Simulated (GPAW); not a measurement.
Records of electronic-structure calculations.

```json
{"subject": "1T-TiS2 monolayer: work function by functional and basis", "lattice_ang": [[3.4083, 0.0, 0.0], [-1.7041, 2.9517, 0.0], [0.0, 0.0, 20.8542]], "atoms": [["S", 0.6667, 0.3333, 0.4316], ["Ti", 0.0, 1.0, 0.5], ["S", 0.3333, 0.6667, 0.5684]], "method": "GPAW, PAW setups; slab in vacuum (and 2 further levels or steps)", "program": "GPAW 26.7.0", "settings_of_one_run": "mode pw, cutoff 400 eV, PBE, k mesh (9, 9), fermi-dirac smearing, smearing width 0.05 eV, nbands 160, dipole on, probe 6.8 Å, vac 9 Å", "cost": "9 runs, 5.9 min in all on 1 thread of Arm Neoverse V2, shared host (the runs of this entry)", "notes": "A level lies at the Fermi level, so the layer came out without a gap at this level of theory, however far the next level lies. The runs had no spin polarisation, so a magnetic state, which thin layers of d-metal atoms can have, wasn’t tested. The layer’s cell and atoms come from the relaxation; spin-orbit coupling and temperature are left out.", "results": {"work_function_upper_and_lower_face": "5.780 and 5.788 eV", "dipole_along_the_normal": "4.5e-4 e Å"}}
```

[Logs are printed without paths, hosts, clocks, repeated set-up lines and the standing remarks that a program may print on its own settings, such as how far it seeks lower states.]

[Hosts, paths, dates, database ids (printed as entryN), source tags and the programs' standing remarks are cut or masked in the printed files.]
